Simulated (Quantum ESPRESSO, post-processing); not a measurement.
# 2H-WSe2 on 2H-WS2, AA' stacking, stepped through the field along the normal, part 4 of 4

Wanted: a table for 2H-WSe2 on 2H-WS2, AA' stacking against the field along the normal, and what can be fitted to it.

Quantum ESPRESSO 7.5; plane-wave DFT, PBE, GBRV ultrasoft pseudopotentials.

So far. Step 2 (Relaxing cell and ions of the reference):  The last row is no step: it is a fresh SCF in the final cell with a new plane-wave basis, +2 meV from the row before. Step 5 (Band structure, 0 V/Å): Along this path the valence top lies at K and the conduction bottom at K.

## (7) SCF with pw.x, 0.4 V/Å

File m9.scf.in:

```
&control
  prefix = 'm9.scf'
  outdir = './out'
  pseudo_dir = './pseudo'
  calculation = 'scf'
  tprnfor = .true.
  tefield = .true.
  dipfield = .true.
/
&system
  ibrav = 0
  nat = 6
  ntyp = 3
  ecutwfc = 40
  ecutrho = 200
  occupations = 'smearing'
  smearing = 'fd'
  degauss = 0.002
  edir = 3
  emaxpos = 0.97
  eopreg = 0.04
  eamp = 0.00777876
  nbnd = 32
/
&electrons
  conv_thr = 1e-09
  mixing_beta = 0.4
  electron_maxstep = 120
  mixing_mode = 'plain'
  startingpot = 'file'
/
ATOMIC_SPECIES
  S   32.0600  s_pbe_v1.4.uspp.F.UPF
  W   183.8400  w_pbe_v1.2.uspp.F.UPF
  Se  78.9710  se_pbe_v1.uspp.F.UPF
CELL_PARAMETERS angstrom
  3.21901358400000 0.00000000000000 0.00000000000000
  -1.60950679200000 2.78774753900000 0.00000000000000
  0.00000000000000 0.00000000000000 27.41596816600000
ATOMIC_POSITIONS crystal
  S   0.333333333300 0.666666666700 0.326046893600
  W   0.000000000000 0.000000000000 0.382812430000
  S   0.333333333300 0.666666666700 0.439544066900
  Se  0.000000000000 0.000000000000 0.549972544400
  W   0.333333333300 0.666666666700 0.612363363100
  Se  0.000000000000 0.000000000000 0.674776750500
K_POINTS automatic
  12 12 1 0 0 0
```

On the command line:

```sh
> cp -r out/m0.scf.save out/m9.scf.save
> OMP_NUM_THREADS=1 mpirun -n 4 pw.x -nk 4 -in m9.scf.in > m9.scf.out
```

Output:

```text
[banner, memory and clock lines left out]
Program PWSCF v.7.5 starts
[...]
number of electrons       =        52.00
     number of Kohn-Sham states=           32
     kinetic-energy cutoff     =      40.0000  Ry
     charge density cutoff     =     200.0000  Ry
[...]
number of k points=    74  Fermi-Dirac smearing, width (Ry)=  0.0020
[...]
Dense  grid:    79475 G-vectors     FFT dimensions: (  27,  27, 240)
[...]
The initial density is read from file :
[...]
negative rho (up, down):  1.380E-01 0.000E+00
[...]
Starting wfcs are   42 randomized atomic wfcs
[...]
negative rho (up, down):  1.378E-01 0.000E+00
[...]
estimated scf accuracy    <      13.37805337 Ry
[...]
negative rho (up, down):  1.361E-01 0.000E+00
[...]
estimated scf accuracy    <    4113.19778160 Ry
[...]
negative rho (up, down):  1.371E-01 0.000E+00
[...]
estimated scf accuracy    <     352.25403087 Ry
[...]
negative rho (up, down):  1.370E-01 0.000E+00
[...]
estimated scf accuracy    <       0.52612375 Ry
[...]
negative rho (up, down):  1.369E-01 0.000E+00
[...]
estimated scf accuracy    <       0.06053509 Ry
[...]
negative rho (up, down):  1.369E-01 0.000E+00
[...]
estimated scf accuracy    <       0.04860851 Ry
[...]
negative rho (up, down):  1.370E-01 0.000E+00
[...]
estimated scf accuracy    <       0.04170694 Ry
[...]
negative rho (up, down):  1.370E-01 0.000E+00
[...]
estimated scf accuracy    <       0.03608648 Ry
[...]
negative rho (up, down):  1.371E-01 0.000E+00
[...]
estimated scf accuracy    <       0.03062406 Ry
[...]
negative rho (up, down):  1.374E-01 0.000E+00
[...]
estimated scf accuracy    <       0.02656413 Ry
[...]
negative rho (up, down):  1.376E-01 0.000E+00
[...]
estimated scf accuracy    <       0.01103879 Ry
[...]
negative rho (up, down):  1.383E-01 0.000E+00
[...]
estimated scf accuracy    <       0.00835147 Ry
[...]
negative rho (up, down):  1.399E-01 0.000E+00
[...]
estimated scf accuracy    <       0.00220788 Ry
[...]
negative rho (up, down):  1.383E-01 0.000E+00
[...]
estimated scf accuracy    <       0.00236068 Ry
[...]
negative rho (up, down):  1.380E-01 0.000E+00
[...]
estimated scf accuracy    <       0.00023108 Ry
[...]
negative rho (up, down):  1.379E-01 0.000E+00
[...]
estimated scf accuracy    <       0.00002789 Ry
[...]
negative rho (up, down):  1.380E-01 0.000E+00
[...]
estimated scf accuracy    <       0.00000710 Ry
[...]
negative rho (up, down):  1.380E-01 0.000E+00
[...]
estimated scf accuracy    <       0.00000113 Ry
[...]
negative rho (up, down):  1.379E-01 0.000E+00
[...]
estimated scf accuracy    <       0.00000127 Ry
[...]
negative rho (up, down):  1.380E-01 0.000E+00
[...]
estimated scf accuracy    <       0.00000004 Ry
[...]
negative rho (up, down):  1.380E-01 0.000E+00
[...]
estimated scf accuracy    <       0.00000001 Ry
[...]
negative rho (up, down):  1.380E-01 0.000E+00
[...]
Computed dipole along edir(3) :
        Dipole                0.4132 Ry au,          1.0504 Debye
        Dipole field          0.0031 Ry au,
        E field amplitude [Ha a.u.]:  7.7788E-03
        Potential amp.        0.4626 Ry
        Total length         49.7363 bohr
[...]
the Fermi energy is     3.0839 ev
!    total energy              =    -453.97181837 Ry
     estimated scf accuracy    <          9.8E-10 Ry
     smearing contrib. (-TS)   =      -0.00000001 Ry
     internal energy E=F+TS    =    -453.97181835 Ry
[...]
one-electron contribution =   -3157.79503921 Ry
     hartree contribution      =    1583.79495771 Ry
     xc contribution           =    -158.97106628 Ry
     ewald contribution        =    1279.00446592 Ry
     electric field correction =      -0.00513649 Ry
     convergence has been achieved in  22 iterations
     negative rho (up, down):  1.380E-01 0.000E+00
[...]
Total force =     0.008245     Total SCF correction =     0.000166
[...]
```

The job ended after 3.2 min (4 MPI ranks of Arm Neoverse V2, shared host; peak memory 1 GiB; 13 min of CPU time).

Read from the output:

- free energy: -6176.6012 eV
- Fermi energy: 3.084 eV
- dipole along the normal: 0.2187 e·Å
- valence top, on the run's zero: 2.771 eV
- conduction bottom, on the run's zero: 3.397 eV
- gap by band count: 0.6261 eV

## (8) SCF with pw.x, -0.4 V/Å

m10.scf.in is the input of step 7 with these lines changed:

```diff
@@ -1,3 +1,3 @@
 &control
-  prefix = 'm9.scf'
+  prefix = 'm10.scf'
   outdir = './out'
@@ -21,3 +21,3 @@
   eopreg = 0.04
-  eamp = 0.00777876
+  eamp = -0.00777876
   nbnd = 32
```

On the command line:

```sh
> cp -r out/m0.scf.save out/m10.scf.save
> OMP_NUM_THREADS=1 mpirun -n 4 pw.x -nk 4 -in m10.scf.in > m10.scf.out
```

Output:

```text
[banner, memory and clock lines left out]
Program PWSCF v.7.5 starts
[...]
number of electrons       =        52.00
     number of Kohn-Sham states=           32
     kinetic-energy cutoff     =      40.0000  Ry
     charge density cutoff     =     200.0000  Ry
[...]
number of k points=    74  Fermi-Dirac smearing, width (Ry)=  0.0020
[...]
Dense  grid:    79475 G-vectors     FFT dimensions: (  27,  27, 240)
[...]
The initial density is read from file :
[...]
negative rho (up, down):  1.380E-01 0.000E+00
[...]
Starting wfcs are   42 randomized atomic wfcs
[...]
negative rho (up, down):  1.379E-01 0.000E+00
[...]
estimated scf accuracy    <       1.06702105 Ry
[...]
negative rho (up, down):  1.374E-01 0.000E+00
[...]
estimated scf accuracy    <    1101.95053488 Ry
[...]
negative rho (up, down):  1.374E-01 0.000E+00
[...]
estimated scf accuracy    <       0.73364819 Ry
[...]
negative rho (up, down):  1.374E-01 0.000E+00
[...]
estimated scf accuracy    <       0.05012274 Ry
[...]
negative rho (up, down):  1.374E-01 0.000E+00
[...]
estimated scf accuracy    <       0.03936507 Ry
[...]
negative rho (up, down):  1.374E-01 0.000E+00
[...]
estimated scf accuracy    <       0.03792385 Ry
[...]
negative rho (up, down):  1.374E-01 0.000E+00
[...]
estimated scf accuracy    <       0.03379244 Ry
[...]
negative rho (up, down):  1.374E-01 0.000E+00
[...]
estimated scf accuracy    <       0.02921807 Ry
[...]
negative rho (up, down):  1.374E-01 0.000E+00
[...]
estimated scf accuracy    <       0.02560871 Ry
[...]
negative rho (up, down):  1.374E-01 0.000E+00
[...]
estimated scf accuracy    <       0.01982825 Ry
[...]
negative rho (up, down):  1.383E-01 0.000E+00
[...]
estimated scf accuracy    <       0.01289366 Ry
[...]
negative rho (up, down):  1.382E-01 0.000E+00
[...]
estimated scf accuracy    <       0.00008938 Ry
[...]
negative rho (up, down):  1.381E-01 0.000E+00
[...]
estimated scf accuracy    <       0.00001660 Ry
[...]
negative rho (up, down):  1.380E-01 0.000E+00
[...]
estimated scf accuracy    <       0.00000513 Ry
[...]
negative rho (up, down):  1.380E-01 0.000E+00
[...]
estimated scf accuracy    <       0.00000257 Ry
[...]
negative rho (up, down):  1.379E-01 0.000E+00
[...]
estimated scf accuracy    <       0.00000046 Ry
[...]
negative rho (up, down):  1.380E-01 0.000E+00
[...]
estimated scf accuracy    <       0.00000024 Ry
[...]
negative rho (up, down):  1.380E-01 0.000E+00
[...]
estimated scf accuracy    <       0.00000003 Ry
[...]
negative rho (up, down):  1.380E-01 0.000E+00
[...]
estimated scf accuracy    <       0.00000001 Ry
[...]
negative rho (up, down):  1.380E-01 0.000E+00
[...]
estimated scf accuracy    <          1.5E-09 Ry
[...]
negative rho (up, down):  1.380E-01 0.000E+00
[...]
Computed dipole along edir(3) :
        Dipole               -0.3957 Ry au,         -1.0059 Debye
        Dipole field         -0.0030 Ry au,
        E field amplitude [Ha a.u.]: -7.7788E-03
        Potential amp.       -0.4758 Ry
        Total length         49.7363 bohr
[...]
the Fermi energy is     2.9637 ev
!    total energy              =    -453.97155495 Ry
     estimated scf accuracy    <          5.5E-10 Ry
     smearing contrib. (-TS)   =      -0.00000000 Ry
     internal energy E=F+TS    =    -453.97155495 Ry
[...]
one-electron contribution =   -3157.53642401 Ry
     hartree contribution      =    1583.53596511 Ry
     xc contribution           =    -158.97059063 Ry
     ewald contribution        =    1279.00446592 Ry
     electric field correction =      -0.00497135 Ry
     convergence has been achieved in  21 iterations
     negative rho (up, down):  1.380E-01 0.000E+00
[...]
Total force =     0.007893     Total SCF correction =     0.000150
[...]
```

The job ended after 2.8 min (4 MPI ranks; peak memory 1.1 GiB; 11 min of CPU time).

Numbers from this step:

| Item | Value |
| --- | --- |
| free energy | -6176.5977 eV |
| Fermi energy | 2.964 eV |
| dipole along the normal | -0.2094 e·Å |
| valence top, on the run's zero | 2.379 eV |
| conduction bottom, on the run's zero | 3.581 eV |
| gap by band count | 1.202 eV |

## (9) The series side by side

The series in one table, energies over the lowest:

```tsv
the field along the normal	dipole (e Å)	gap along the path (eV)	upper vacuum line at the top atoms, over the zero (eV)	lower vacuum line at the bottom atoms, over the zero (eV)	energy (eV)
-0.4 V/Å	-0.2094	1.202	5.327	4.929	0.0036
-0.3 V/Å	-0.1559	1.176	5.272	4.996	0.0219
-0.2 V/Å	-0.1024	1.146	5.214	5.061	0.0348
-0.1 V/Å	-0.04903	1.06	5.102	5.069	0.0424
-0.05 V/Å	-0.0223	1.015	5.045	5.074	0.0441
0 V/Å	0.004435	0.9716	4.989	5.078	0.0446
0.05 V/Å	0.03125	0.9286	4.932	5.084	0.0437
0.1 V/Å	0.05788	0.8839	4.877	5.089	0.0415
0.2 V/Å	0.1114	0.7969	4.767	5.101	0.0330
0.3 V/Å	0.165	0.7111	4.658	5.116	0.0192
0.4 V/Å	0.2187	0.6274	4.549	5.134	0.0000
```

## (10) A check by hand

4πα/A = 180.95 × 0.5347 e Å²/V / 8.974 Å² = 10.78 Å.

In linear response the energy changes by −(p₀ + p)E/2: at 0.2 V/Å, −(0.0044 + 0.1114) × 0.2/2 = -0.0116 eV; the runs give -0.0116 eV.

## (11) Outcome

| Item | Value |
| --- | --- |
| 4πα/A from the weak fields | 10.78 Å |
| gap along the path, at -0.4 V/Å and at 0.4 V/Å | 1.20, 0.63 eV |
| upper vacuum line at the top atoms, over the zero, at -0.4 V/Å and at 0.4 V/Å | 5.33, 4.55 eV |
| lower vacuum line at the bottom atoms, over the zero, at -0.4 V/Å and at 0.4 V/Å | 4.93, 5.13 eV |

In words: The series holds 11 members; 4πα/A from the weak fields: 10.78 Å (PBE, GBRV ultrasoft). The strongest fields leave the weak-field line by 0.2 % of the induced dipole. From -0.4 V/Å to 0.4 V/Å the gap along the path falls from 1.20 to 0.63 eV. From -0.4 V/Å to 0.4 V/Å the upper vacuum line at the top atoms, over the zero falls from 5.33 to 4.55 eV. From -0.4 V/Å to 0.4 V/Å the lower vacuum line at the bottom atoms, over the zero rises from 4.93 to 5.13 eV. Ions are held; semilocal gaps are too small; in strong fields empty levels can belong to the vacuum; one stacking. The layers share one strained lattice.

[Logs are printed without paths, hosts, clocks, repeated set-up lines and the standing remarks that a program may print on its own settings, such as how far it seeks lower states.]

[Hosts, paths, dates, database ids (printed as entryN), source tags and the programs' standing remarks are cut or masked in the printed files.]

[Maps of the electrostatic potential energy from the unnamed code leave out the sawtooth potential of an applied field or a dipole correction, so their vacuum need not be flat; planar profiles and work functions include it.]
